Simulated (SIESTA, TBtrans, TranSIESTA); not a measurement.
# Transport through 2 layers of 1T-SnS2 between Y(111) leads, the lead typed as fcc, part 3 of 3

Which level of theory is enough for the transmission of 2 layers of 1T-SnS2 between Y(111) leads, the lead typed as fcc? The current runs along the third cell vector; the first and last atoms are layers of the leads.

SIESTA 5.4.2, TranSIESTA 5.4.2 and TBtrans 5.4.2; PBE, numerical atomic orbitals (DZP), PseudoDojo norm-conserving files converted to PSML; other levels are named step by step (the session's first sound run).

So far, transmission at the Fermi level: step 4 (T(E) at 0 V, case PBE, DZP) 0.140; step 6 (case periodic cell) 0.141; step 8 (case basis SZ) 0.187.

### 10. Transmission at zero bias, case basis DZ

This step: PBE, numerical atomic orbitals (DZ), PseudoDojo norm-conserving files converted to PSML; open system by non-equilibrium Green functions (TBtrans 5.4.2).

TBT.fdf

```
TS.Voltage 0 eV
%block TBT.k
  14 0 0 0.0
  0 14 0 0.0
  0 0 1 0.0
%endblock TBT.k
%block TBT.Contour.line
  from -1.02 eV to 1.02 eV
  delta 0.04 eV
  method mid-rule
%endblock TBT.Contour.line
TBT.T.Bulk true
TBT.DOS.Gf true
TBT.T.Eig 0
TBT.Elecs.Eta 0.0001 eV
%include DEV.fdf
```

The run is started by

```
$ OMP_NUM_THREADS=1 mpirun -n 2 tbtrans TBT.fdf > dz.tbt0.out
```

The program printed:

```text
[set-up: chosen lines alone; mixer, timer, moment and ruler lines and repeats of a warning are left out throughout]
                           *  WELCOME TO TBtrans  *
reinit: Reading from file TBT.fdf
reinit: System Label: DEV
tbt: Number of transport k-points = 100
tbt: Electronic temperature (reference)             =  300.0000 K
tbt: No applied bias
tbt:           >> Electrodes <<
tbt: >> Left
tbt:   Chemical shift                               =    0.000000 eV
tbt:   Electronic temperature                       =  300.000000 K
[...]
tbt:   Electronic temperature                       =  300.000000 K
tbt:   Electrode self-energy imaginary Eta          =  0.1000E-03 eV
ts:              >> TBtrans contour <<
 Left principal cell is perfect!
 Right principal cell is perfect!
Region (12): [A]-device
  [ 4 -- 15 ]
  [ 1 -- 3 ]
  [ 4 -- 5 ]
  [ 16 -- 18 ]
  [ 14 -- 15 ]
Region (6): [TRI] device region
tbt: [memory] sum of electrode and sparse: 3.330 MB
tbt: Estimated file size of DEV.TBT.nc: 4.930 MB
[...]
Currents (ensure entire Fermi function window):
Left -> Right, V [V] / I [A]:  0.00000     V /  0.00000     A
Left -> Right, V [V] / P [W]:  0.00000     V /  0.00000     W
```

Elapsed: 62 s, on 2 MPI ranks of Arm Neoverse N1, shared host; peak memory 0.19 GiB.

One spin. Table of transmission by energy, zero at the Fermi level:

```csv
energy (eV),transmission
-1.000,0.0118
-0.920,0.0104
-0.800,0.0121
-0.720,0.00741
-0.600,0.00405
-0.520,2.6e-4
-0.440,0.00739
-0.320,0.0452
-0.240,0.0649
-0.160,0.0746
-0.040,0.103
0.000,0.142
0.040,0.164
0.160,0.0770
0.200,0.195
0.240,0.137
0.280,0.185
0.320,0.0825
0.360,0.143
0.440,0.141
0.520,0.160
0.600,0.172
0.720,0.0857
0.800,0.0904
0.920,0.0680
1.000,0.0409
```

The conductance is 0.124 G0, 9.0 % under that of the case PBE, DZP. That is a thermal mean; T at the Fermi level itself gives 0.142 G0, and T(E) is not smooth near it. Per area that is a resistance of 0.0115 Ω µm², or 10.2 fΩ m² once the contact resistance of the lead's 1.058 channels (thermal mean) is taken off.

### 11. Self-consistent junction, 0 V, case energy shift 0.02 Ry

This step: PBE, numerical atomic orbitals (DZP), PseudoDojo norm-conserving files converted to PSML; open system by non-equilibrium Green functions (TranSIESTA 5.4.2).

Changed here: energy shift 0.02 Ry. The energy shift sets how far the orbitals reach: a smaller one gives longer tails, which matter for tunnelling. The electrode was run again at this level first.

DEV.fdf

```
SystemLabel DEV
NumberOfAtoms 18
NumberOfSpecies 3
%block ChemicalSpeciesLabel
  1 39 Y
  2 16 S
  3 50 Sn
%endblock ChemicalSpeciesLabel
LatticeConstant 1.0 Ang
%block LatticeVectors
  3.577960 0.000000 0.000000
  1.788980 3.098605 0.000000
  0.000000 0.000000 45.605316
%endblock LatticeVectors
AtomicCoordinatesFormat Ang
%block AtomicCoordinatesAndAtomicSpecies
  0.000000 0.000000 1.460696 1
  1.788980 1.032868 4.382089 1
  3.577960 2.065736 7.303481 1
  0.000000 0.000000 10.224873 1
  1.788980 1.032868 13.146266 1
  3.577960 2.065736 16.067658 1
  0.000000 0.000000 18.367658 2
  1.788980 1.032868 19.847658 3
  3.577960 2.065736 21.327658 2
  0.000000 0.000000 24.277658 2
  1.788980 1.032868 25.757658 3
  3.577960 2.065736 27.237658 2
  0.000000 0.000000 29.537658 1
  1.788980 1.032868 32.459050 1
  3.577960 2.065736 35.380443 1
  0.000000 0.000000 38.301835 1
  1.788980 1.032868 41.223227 1
  3.577960 2.065736 44.144620 1
%endblock AtomicCoordinatesAndAtomicSpecies
XC.Functional GGA
XC.Authors PBE
PAO.BasisSize DZP
PAO.EnergyShift 0.02 Ry
PAO.SplitNorm 0.15
Mesh.Cutoff 250 Ry
ElectronicTemperature 300 K
Spin non-polarized
MaxSCFIterations 200
SCF.MustConverge true
SCF.DM.Tolerance 0.002
SCF.H.Tolerance 0.03 eV
TS.SCF.DM.Tolerance 0.0001
TS.SCF.H.Tolerance 2.205e-04 Ry
SCF.Mixer.Method Pulay
SCF.Mixer.Weight 0.05
SCF.Mixer.History 10
WriteMullikenPop 1
%block kgrid.MonkhorstPack
  8 0 0 0.0
  0 8 0 0.0
  0 0 2 0.0
%endblock kgrid.MonkhorstPack
%block TS.Elecs
  Left
  Right
%endblock TS.Elecs
%block TS.Elec.Left
  HS ELEC.TSHS
  DM-init bulk
  chemical-potential Left
  semi-inf-direction -A3
  electrode-position 1
  bulk true
  Eta 0.0001 eV
  Out-of-core true
  tbt.Out-of-core false
%endblock TS.Elec.Left
%block TS.Elec.Right
  HS ELEC.TSHS
  DM-init bulk
  chemical-potential Right
  semi-inf-direction +A3
  electrode-position end -1
  bulk true
  Eta 0.0001 eV
  Out-of-core true
  tbt.Out-of-core false
%endblock TS.Elec.Right
%block TS.ChemPots
  Left
  Right
%endblock TS.ChemPots
%block TS.ChemPot.Left
  mu V/2
  contour.eq
    begin
      C-Left
      T-Left
    end
%endblock TS.ChemPot.Left
%block TS.Contour.C-Left
  part circle
  from -70.0 eV + V/2 to -10 kT + V/2
  points 40
  method g-legendre
%endblock TS.Contour.C-Left
%block TS.Contour.T-Left
  part tail
  from prev to inf
  points 10
  method g-fermi
%endblock TS.Contour.T-Left
%block TS.ChemPot.Right
  mu -V/2
  contour.eq
    begin
      C-Right
      T-Right
    end
%endblock TS.ChemPot.Right
%block TS.Contour.C-Right
  part circle
  from -70.0 eV - V/2 to -10 kT - V/2
  points 40
  method g-legendre
%endblock TS.Contour.C-Right
%block TS.Contour.T-Right
  part tail
  from prev to inf
  points 10
  method g-fermi
%endblock TS.Contour.T-Right
TS.Elecs.Neglect.Principal true
TS.Contours.Eq.Pole 2.5 eV
%block TS.Contours.nEq
  neq
%endblock TS.Contours.nEq
%block TS.Contour.nEq.neq
  part line
  from -|V|/2 - 5 kT to |V|/2 + 5 kT
  delta 0.02 eV
  method mid-rule
%endblock TS.Contour.nEq.neq
Diag.ParallelOverK true
SaveElectrostaticPotential true
DM.UseSaveDM true
SolutionMethod transiesta
TS.Voltage 0 eV
TS.SCF.dQ.Converge false
TS.Contours.nEq.Eta 0.005 eV
```

The run is started by

```
$ OMP_NUM_THREADS=1 mpirun -n 2 siesta DEV.fdf > short.scf0.out
```

The program printed:

```text
[...]
initatomlists: Number of atoms, orbitals, and projectors:     18   316   324
siesta: k-grid: Number of k-points = 77
ts: Voltage                                         =    0.0000 Volts
Attempting to read DM, EDM from TSDE file... Failed...
Attempting to read DM from file... Failed...
InitMesh: MESH = 30 x 30 x 450 = 405000
[...]
iscf     Eharris(eV)        E_KS(eV)     FreeEng(eV)     dDmax    Ef(eV) dHmax(eV)
[...]
ts-scf:   11   -21355.425217   -21355.399564   -21355.399564  0.000782 -4.203384  0.038253
[...]
ts-scf:   13   -21355.372466   -21355.383192   -21355.383192  0.000222 -4.203384  0.003576
ts-q:   117.349    32.355     0.648    32.355     0.648  0.340E-03
ts-scf:   14   -21355.380950   -21355.382091   -21355.382091  0.000051 -4.203384  0.001216
[...]
SCF Convergence by DM+H criterion
max |DM_out - DM_in|         :     0.0000514845
max |H_out - H_in|      (eV) :     0.0012156349
     Q(TS) - Q(dev)          :     0.0003404947
SCF cycle converged after 14 iterations
Total charge                  [Q]  :    184.00034
Excess charge                [dQ]  :  3.40495E-04
siesta:         Total =  -18795.202369
siesta:         Fermi =      -4.203384
Job completed
```

Run time: 7.2 min. Hardware: 2 MPI ranks; peak memory 0.61 GiB.

The open region is not held to a fixed charge; it ends 3.4e-4 electron over neutrality, which is small. The largest force on an atom between the electrode layers and over 3 Å from them is 3.4 eV/Å, so this geometry lies far from its minimum at this level.

### 12. T(E) at 0 V, case energy shift 0.02 Ry

This step: PBE, numerical atomic orbitals (DZP), PseudoDojo norm-conserving files converted to PSML; open system by non-equilibrium Green functions (TBtrans 5.4.2).

TBT.fdf is that of step 10.

The run is started by

```
$ OMP_NUM_THREADS=1 mpirun -n 2 tbtrans TBT.fdf > short.tbt0.out
```

The program printed:

```text
[set-up: chosen lines alone; mixer, timer, moment and ruler lines and repeats of a warning are left out throughout]
                           *  WELCOME TO TBtrans  *
reinit: Reading from file TBT.fdf
reinit: System Label: DEV
tbt: Number of transport k-points = 100
tbt: Electronic temperature (reference)             =  300.0000 K
tbt: No applied bias
tbt:           >> Electrodes <<
tbt: >> Left
tbt:   Chemical shift                               =    0.000000 eV
tbt:   Electronic temperature                       =  300.000000 K
[...]
tbt:   Electronic temperature                       =  300.000000 K
tbt:   Electrode self-energy imaginary Eta          =  0.1000E-03 eV
ts:              >> TBtrans contour <<
 Left principal cell is perfect!
 Right principal cell is perfect!
Region (12): [A]-device
  [ 4 -- 15 ]
  [ 1 -- 3 ]
  [ 4 -- 5 ]
  [ 16 -- 18 ]
  [ 14 -- 15 ]
Region (6): [TRI] device region
tbt: [memory] sum of electrode and sparse: 4.850 MB
tbt: Estimated file size of DEV.TBT.nc: 6.214 MB
[...]
Currents (ensure entire Fermi function window):
Left -> Right, V [V] / I [A]:  0.00000     V /  0.00000     A
Left -> Right, V [V] / P [W]:  0.00000     V /  0.00000     W
```

The job ended after 97 s (2 MPI ranks; peak memory 0.19 GiB).

One spin. The transmission by energy, zero at the Fermi level:

energy (eV), transmission and a bar:
```
   -1.000      0.028 ####
   -0.920      0.010 #
   -0.800      0.010 #
   -0.720      0.015 ##
   -0.600      0.016 ##
   -0.520      0.001 
   -0.440      0.026 ####
   -0.360      0.105 ################
   -0.320      0.070 ###########
   -0.240      0.088 #############
   -0.160      0.144 ######################
   -0.040      0.109 #################
    0.000      0.127 ###################
    0.040      0.172 ###########################
    0.160      0.117 ##################
    0.240      0.195 ##############################
    0.320      0.132 ####################
    0.400      0.119 ##################
    0.440      0.079 ############
    0.520      0.084 #############
    0.600      0.077 ############
    0.720      0.083 #############
    0.800      0.091 ##############
    0.920      0.072 ###########
    1.000      0.054 ########
```

The conductance is 0.131 G0, 3.9 % under that of the case PBE, DZP. Per area that is a resistance of 0.0109 Ω µm², or 9.52 fΩ m² once the contact resistance of the lead's 1.045 channels (thermal mean) is taken off.

### 13. The ladder of levels

This step: transmission of one junction over levels of basis, functional and code, with cost (SIESTA post-processed).

The levels are set side by side. They share one geometry, unless a row names other leads, so they differ by the settings that each row names.

Times from shared hosts. Ladder, by row:

```csv
level,program,"T at E_F, sum over listed spins",conductance (G0),r.m.s. of T(E) from the first row,"core-minutes, all zero-bias steps"
"PBE, DZP",TBtrans,0.1398,0.1366,0,30.2
periodic cell,TBtrans,0.1406,0.1369,0.001643,19.37
basis SZ,TBtrans,0.1872,0.1868,0.058,4.3
basis DZ,TBtrans,0.1419,0.1243,0.03963,11.48
energy shift 0.02 Ry,TBtrans,0.1268,0.1313,0.01237,18.34
```

1e-10 stands for smaller values and for energies where a level's lead has no channel. Transmission against energy, zero at the Fermi level:

```csv
energy (eV),"PBE, DZP",periodic cell,basis SZ,basis DZ,energy shift 0.02 Ry
-1.000,0.0323,0.0324,0.00775,0.0118,0.0282
-0.840,0.0106,0.0106,0.00192,0.0126,0.00925
-0.720,0.0159,0.0158,0.00195,0.00741,0.0148
-0.560,0.00141,0.00142,0.00390,0.00923,7.8e-4
-0.440,0.0428,0.0430,0.0392,0.00739,0.0261
-0.360,0.135,0.135,0.0417,0.0802,0.105
-0.280,0.0943,0.100,0.125,0.0609,0.0672
-0.240,0.111,0.112,0.182,0.0649,0.0881
-0.160,0.153,0.152,0.177,0.0746,0.144
0.000,0.140,0.141,0.187,0.142,0.127
0.040,0.174,0.174,0.168,0.164,0.172
0.160,0.0789,0.0788,0.250,0.0770,0.117
0.240,0.200,0.209,0.141,0.137,0.195
0.280,0.112,0.111,0.145,0.185,0.117
0.440,0.108,0.108,0.188,0.141,0.0792
0.560,0.0953,0.0954,0.0862,0.161,0.0853
0.720,0.100,0.100,0.0578,0.0857,0.0827
0.840,0.0652,0.0652,0.0345,0.0822,0.0745
1.000,0.0533,0.0532,0.0102,0.0409,0.0544
```

### 14. The junction at zero bias: xc = "RPBE"

This step: RPBE, numerical atomic orbitals (DZP), PseudoDojo norm-conserving files converted to PSML; open system by non-equilibrium Green functions (TranSIESTA 5.4.2).

Changed here: functional RPBE. The functional moves the levels of the channel against the Fermi level. The pseudopotentials stay those of the first functional, a mismatch that the program tolerates. The electrode was run again at this level first.

Changes to DEV.fdf since step 11:

```diff
@@ -36,5 +36,5 @@
 XC.Functional GGA
-XC.Authors PBE
+XC.Authors RPBE
 PAO.BasisSize DZP
-PAO.EnergyShift 0.02 Ry
+PAO.EnergyShift 0.01 Ry
 PAO.SplitNorm 0.15
```

The run is started by

```
$ OMP_NUM_THREADS=1 mpirun -n 2 siesta DEV.fdf > dzp.v0.scf0.out
```

The program printed:

```text
[...]
initatomlists: Number of atoms, orbitals, and projectors:     18   316   324
siesta: k-grid: Number of k-points = 77
ts: Voltage                                         =    0.0000 Volts
Attempting to read DM, EDM from TSDE file... Failed...
Attempting to read DM from file... Failed...
InitMesh: MESH = 30 x 30 x 450 = 405000
[...]
iscf     Eharris(eV)        E_KS(eV)     FreeEng(eV)     dDmax    Ef(eV) dHmax(eV)
[...]
ts-scf:   14   -21378.795745   -21378.792515   -21378.792515  0.000060 -4.913697  0.023162
[...]
ts-scf:   16   -21378.789966   -21378.785261   -21378.785261  0.000063 -4.913697  0.006997
ts-q:   117.141    32.147     0.856    32.147     0.856  0.874E-03
ts-scf:   17   -21378.780419   -21378.782912   -21378.782912  0.000023 -4.913697  0.002816
[...]
SCF Convergence by DM+H criterion
max |DM_out - DM_in|         :     0.0000229134
max |H_out - H_in|      (eV) :     0.0028159958
     Q(TS) - Q(dev)          :     0.0008742287
SCF cycle converged after 17 iterations
Total charge                  [Q]  :    184.00087
Excess charge                [dQ]  :  8.74229E-04
siesta:         Total =  -18814.113180
siesta:         Fermi =      -4.913697
Job completed
```

Run time: 9.8 min. Hardware: 2 MPI ranks; peak memory 0.69 GiB.

The open region is not held to a fixed charge; it ends 8.7e-4 electron over neutrality, which is small. The largest force on an atom between the electrode layers and over 3 Å from them is 3.4 eV/Å, so this geometry lies far from its minimum at this level.

### 15. Transmission at zero bias: xc = "RPBE"

This step: RPBE, numerical atomic orbitals (DZP), PseudoDojo norm-conserving files converted to PSML; open system by non-equilibrium Green functions (TBtrans 5.4.2).

TBT.fdf is that of step 12.

The run is started by

```
$ OMP_NUM_THREADS=1 mpirun -n 2 tbtrans TBT.fdf > dzp.v0.tbt0.out
```

The program printed:

```text
[set-up: chosen lines alone; mixer, timer, moment and ruler lines and repeats of a warning are left out throughout]
                           *  WELCOME TO TBtrans  *
reinit: Reading from file TBT.fdf
reinit: System Label: DEV
tbt: Number of transport k-points = 100
tbt: Electronic temperature (reference)             =  300.0000 K
tbt: No applied bias
tbt:           >> Electrodes <<
tbt: >> Left
tbt:   Chemical shift                               =    0.000000 eV
tbt:   Electronic temperature                       =  300.000000 K
[...]
tbt:   Electronic temperature                       =  300.000000 K
tbt:   Electrode self-energy imaginary Eta          =  0.1000E-03 eV
ts:              >> TBtrans contour <<
 Left principal cell is perfect!
 Right principal cell is perfect!
Region (12): [A]-device
  [ 4 -- 15 ]
  [ 1 -- 3 ]
  [ 4 -- 6 ]
  [ 16 -- 18 ]
  [ 13 -- 15 ]
Region (5): [TRI] device region
tbt: [memory] sum of electrode and sparse: 6.506 MB
tbt: Estimated file size of DEV.TBT.nc: 6.214 MB
[...]
Currents (ensure entire Fermi function window):
Left -> Right, V [V] / I [A]:  0.00000     V /  0.00000     A
Left -> Right, V [V] / P [W]:  0.00000     V /  0.00000     W
```

The job ended after 1.7 min (2 MPI ranks; peak memory 0.19 GiB).

One spin. Table of transmission by energy, zero at the Fermi level:

```csv
energy (eV),transmission
-1.000,0.0297
-0.960,0.0140
-0.880,0.00935
-0.840,0.00881
-0.800,0.00995
-0.720,0.0138
-0.680,0.0126
-0.640,0.0108
-0.560,9.2e-4
-0.520,0.00168
-0.440,0.0302
-0.400,0.0584
-0.360,0.121
-0.280,0.0684
-0.240,0.0918
-0.200,0.0837
-0.160,0.144
-0.120,0.105
-0.080,0.108
-0.040,0.108
0.000,0.125
0.040,0.171
0.080,0.134
0.120,0.122
0.200,0.0762
0.240,0.201
0.280,0.114
0.360,0.0894
0.400,0.111
0.440,0.0944
0.520,0.0880
0.560,0.0913
0.640,0.0750
0.680,0.0827
0.720,0.0955
0.800,0.0939
0.840,0.0673
0.880,0.0684
0.960,0.0693
1.000,0.0534
```

The conductance is 0.130 G0, 4.9 % under that of the case PBE, DZP. Per area that is a resistance of 0.0110 Ω µm², or 9.64 fΩ m² once the contact resistance of the lead's 1.046 channels (thermal mean) is taken off.

### 16. Results

| Property | Result |
| --- | --- |
| conductance, PBE, DZP | 0.137 G₀ |
| conductance, periodic cell | 0.137 G₀ |
| conductance, basis SZ | 0.187 G₀ |
| conductance, basis DZ | 0.124 G₀ |
| conductance, energy shift 0.02 Ry | 0.131 G₀ |
| conductance, functional RPBE | 0.130 G₀ |

The conductance is 0.137 G0 by PBE, DZP and spans 0.124 (basis DZ) to 0.187 G0 (basis SZ) over the 5 levels of the ladder counted here; side tests aren't counted. So the choice matters moderately. In the case PBE, DZP the junction passes 13 % of what the lead's channels allow. Among rungs that give a conductance the cost spans 4.3 to 30 core-minutes on shared hosts, where costs within about 30 % count as alike and the number of cycles enters too; among the ladder's rungs the cheapest within 10 % of the conductance by PBE, DZP is basis DZ, a match at the Fermi level that need not hold over the whole curve. The geometry stands as built, unrelaxed; at zero bias the first case bears forces up to 3.4 eV/Å on atoms away from the electrode layers. In the case basis DZ T(E) doesn't run one way near the Fermi level; it lies from 0.070 to 0.16 within 0.08 eV. The transverse mesh and the energy step were not refined, so the conductance is not shown to be converged. TranSIESTA warns that the electrodes have fewer than the 20 k-points along the current that it recommends. The lead is a hypothetical phase: fcc is not the stable structure of Y; it was chosen to match the sheet's lattice. The spacings between layers are typed values. The barrier is strained to the lead's lattice, with one termination and registry; semilocal functionals give it too small a gap. Of the session's 19 records, 5 are not shown: repeated electrode runs and relaxations, cycles of the same form as earlier ones, some side tests of settings, or summaries that rest on unsound runs.

[Logs are printed without paths, hosts, clocks, repeated set-up lines and the standing remarks that a program may print on its own settings, such as how far it seeks lower states.]

[Hosts, paths, dates, database ids (printed as entryN), source tags and the programs' standing remarks are cut or masked in the printed files.]

[The hand estimate by Mott's formula is printed only where it lies within 25 % of the full integral.]
